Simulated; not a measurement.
# Simulated STM of Co monolayer on Be(0001), started ferromagnetic, part 2 of 2

What would an STM show on Co monolayer on Be(0001), started ferromagnetic at several biases?

Plane-wave DFT, PBE, built-in PAW (the session's first sound run).

So far. Step 2 (Relaxing the slab): The work function of the upper face is 5.14 eV.

**3. Images and spectra (continued)**

Band density in the ca plane at fractional y = 0.000, with atoms of Be and Co within 0.2 Å of it.

Values in units of 1e-1 Å⁻³, 7 rows by 16 columns, each cell a mean:
```
0.1 0.2 0.2 0.2 0.2 0.1 0.2 0.1 2.5 3.8 0.1 0.0 0.0 0.0 0.0 0.0
0.1 0.2 0.1 0.2 0.1 0.1 0.1 0.1 0.2 0.3 0.1 0.0 0.0 0.0 0.0 0.0
0.1 0.2 0.2 0.2 0.1 0.1 0.2 0.1 1.5 2.1 0.1 0.0 0.0 0.0 0.0 0.0
0.1 0.2 0.2 0.2 0.2 0.1 0.2 0.1 5.5 8.6 0.1 0.0 0.0 0.0 0.0 0.0
0.1 0.2 0.2 0.2 0.1 0.1 0.1 0.1 0.6 0.8 0.1 0.0 0.0 0.0 0.0 0.0
0.1 0.2 0.1 0.2 0.1 0.1 0.1 0.1 0.4 0.5 0.1 0.0 0.0 0.0 0.0 0.0
0.1 0.2 0.2 0.2 0.2 0.1 0.2 0.1 4.7 7.2 0.1 0.0 0.0 0.0 0.0 0.0
```
Columns run along c (16.0 Å, from fractional 0.28 to 0.94 of the cell), rows up along a (4.6 Å). Atoms in or near the plane, at fractional coordinates: Be at (0.35, 0.00), Be at (0.35, 0.50), Be at (0.50, 0.00), Be at (0.50, 0.50), Co at (0.65, 0.00), Co at (0.65, 0.50).

By hand: a state at energy E under a flat barrier decays with κ = 0.512 √(barrier in eV) Å⁻¹. For the window at +0.2 V the mean barrier is 5.15 − (+0.10) = 5.05 eV, so κ = 1.15 Å⁻¹ for states at the zone centre; the fit gives 1.17 Å⁻¹. The two agree.

Over the biases and setpoints the corrugation runs from 0.0034 to 0.016 Å.

**4. Varying the input**

A run with a changed input: it repeats the earlier run that gave the images with kpoints.mp_grid.grid from [18, 30, 1] to [4, 8, 1]; its output block differs too.

File input.yaml:

```yaml
crystal:
  lattice:
    - [4.58, 0.0, 0.0]
    - [1.145, 1.9831981747, 0.0]
    - [0.0, 0.0, 24.17686]
  atoms:
    - { symbol: Be, position: [0.0, 0.0, 0.3515758457] }
    - { symbol: Be, position: [0.5, 0.0, 0.3515758457] }
    - { symbol: Be, position: [0.33333333, 0.66666667, 0.4257879228] }
    - { symbol: Be, position: [0.83333333, 0.66666667, 0.4257879228] }
    - { symbol: Be, position: [-4.4e-09, 4.4e-09, 0.5004178271] }
    - { symbol: Be, position: [0.4999999956, 4.4e-09, 0.5004178271] }
    - { symbol: Be, position: [0.3333333266, 0.6666666734, 0.5757110137] }
    - { symbol: Be, position: [0.8333333266, 0.6666666734, 0.5757110137] }
    - { symbol: Co, position: [-7.7e-09, 7.7e-09, 0.6514256416], spin: 3.0 }
    - { symbol: Co, position: [0.4999999923, 7.7e-09, 0.6514256416], spin: 3.0 }
magnetization:
  spin_polarized: true
kpoints:
  mp_grid: { grid: [4, 8, 1] }
hamiltonian:
  xc: pbe
scf:
  occupations: { method: fermi_dirac, width: 0.05 }
  convergence: { dr2_threshold: 1.0e-09 }
  n_extra_bands: 22
efield:
  axis: 3
  dipole_correction: true
  ramp_position: 0.97
  ramp_width: 0.06
output:
  band_densities: [{ e_range: [-0.7, 0] }, { e_range: [0, 0.7] }]
  write_potential: true
  write_density: true
  volumetric_format: npy
```

The run is started by

```sh
dft run input.yaml --threads 4 --pin off --max-ram 6144MiB --backend cpu --events-out ev --progress --plain --runs-dir out
```

Run time: 70 s. Hardware: 4 threads of Arm Neoverse V2, shared host; peak memory 0.9 GiB.

```csv
quantity,this run,earlier run,difference
"work function, upper face (eV)",5.124,5.154,-0.031
"work function, lower face (eV)",5.241,5.264,-0.023
dipole along the normal (e·Å),0.005906,0.005499,4.1e-4
total moment (μB),1.315,2.145,-0.83
decay constant at -0.7 V (Å⁻¹),1.522,1.196,0.33
"corrugation at -0.7 V, setpoint from 3.5 Å (Å)",0.03489,0.01069,0.024
"corrugation at -0.7 V, setpoint from 3.5 Å, polarised tip (Å)",0.06807,0.01089,0.057
decay constant at +0.7 V (Å⁻¹),1.146,1.180,-0.033
"corrugation at +0.7 V, setpoint from 3.5 Å (Å)",0.01345,0.01318,2.7e-4
```

What moves beyond 0.01 in its unit (for the dipole 0.5 % and 5e-5 e·Å, for corrugations under 0.1 Å a tenth of their size): total moment (-0.83 μB), decay constant at -0.7 V (+0.326 Å⁻¹), corrugation at -0.7 V, setpoint from 3.5 Å, polarised tip (+0.0572 Å), dipole along the normal (+0.000407 e·Å) and corrugation at -0.7 V, setpoint from 3.5 Å (+0.0242 Å), among others.

The change shows in the results, which are not taken further.

**5. A changed input**

An input spoilt on purpose, to show how the run answers: it repeats the earlier run that gave the images with kpoints.mp_grid.grid from [18, 30, 1] to [1, 1, 1], and scf.max_iter set to 50; its output block differs too.

input.yaml: that of step 4 with these lines changed.

```diff
@@ -19,3 +19,3 @@
 kpoints:
-  mp_grid: { grid: [4, 8, 1] }
+  mp_grid: { grid: [1, 1, 1] }
 hamiltonian:
@@ -26,2 +26,3 @@
   n_extra_bands: 22
+  max_iter: 50
 efield:
```

Run time: 1.7 s. Hardware: 4 threads; peak memory 0.38 GiB; 5.8 s of CPU time.

| quantity | this run | earlier run | difference |
| --- | --- | --- | --- |
| dipole along the normal (e·Å) | 0.006497 | 0.005499 | 1.0e-3 |
| total moment (μB) | 6.000 | 2.145 | 3.9 |
| decay constant at -0.7 V (Å⁻¹) | 1.465 | 1.196 | 0.27 |
| corrugation at -0.7 V, setpoint from 3.5 Å (Å) | 0.001769 | 0.01069 | -0.0089 |
| corrugation at -0.7 V, setpoint from 3.5 Å, polarised tip (Å) | 0.001717 | 0.01089 | -0.0092 |
| decay constant at +0.7 V (Å⁻¹) | 1.512 | 1.180 | 0.33 |
| corrugation at +0.7 V, setpoint from 3.5 Å (Å) | 0.08655 | 0.01318 | 0.073 |

What moves beyond 0.01 in its unit (for the dipole 0.5 % and 5e-5 e·Å, for corrugations under 0.1 Å a tenth of their size): total moment (+3.85 μB), decay constant at +0.7 V (+0.332 Å⁻¹), decay constant at -0.7 V (+0.269 Å⁻¹), corrugation at +0.7 V, setpoint from 3.5 Å (+0.0734 Å) and dipole along the normal (+0.000997 e·Å), among others.

The fault (one k-point for a small cell) shows in the results, which are not taken further.

**6. Summary of results**

- work function: 5.15 eV
- filled states, sample bias -0.2 V, setpoint the mean density at 3.5 Å: corrugation 0.013 Å, highest over Co
- filled states, sample bias -0.7 V, setpoint the mean density at 3.5 Å: corrugation 0.011 Å, highest over Co
- filled states, sample bias -1.5 V, setpoint the mean density at 3.5 Å: corrugation 0.0034 Å, too flat to name a site
- empty states, sample bias +0.2 V, setpoint the mean density at 3.5 Å: corrugation 0.016 Å, highest over Co
- empty states, sample bias +0.7 V, setpoint the mean density at 3.5 Å: corrugation 0.013 Å, highest over Co
- empty states, sample bias +1.5 V, setpoint the mean density at 3.5 Å: corrugation 0.0067 Å, too flat to name a site

**Reading.** The images are almost flat: the corrugation stays under 0.02 Å. Between 3 and 5 Å the density falls as exp(−2κz) with κ from 1.12 to 1.28 Å⁻¹, so the current drops by a factor of 9.3 to 13 per ångström. The Tersoff-Hamann model takes an s-wave tip and leaves out forces between tip and sample. The in-plane cell was held at the value typed in, not relaxed. The magnetic order is the one reached from the typed start; other orders were not compared.

[Logs are printed without paths, hosts, clocks, repeated set-up lines and the standing remarks that a program may print on its own settings, such as how far it seeks lower states.]

[Hosts, paths, dates, database ids (printed as entryN), source tags and the programs' standing remarks are cut or masked in the printed files.]
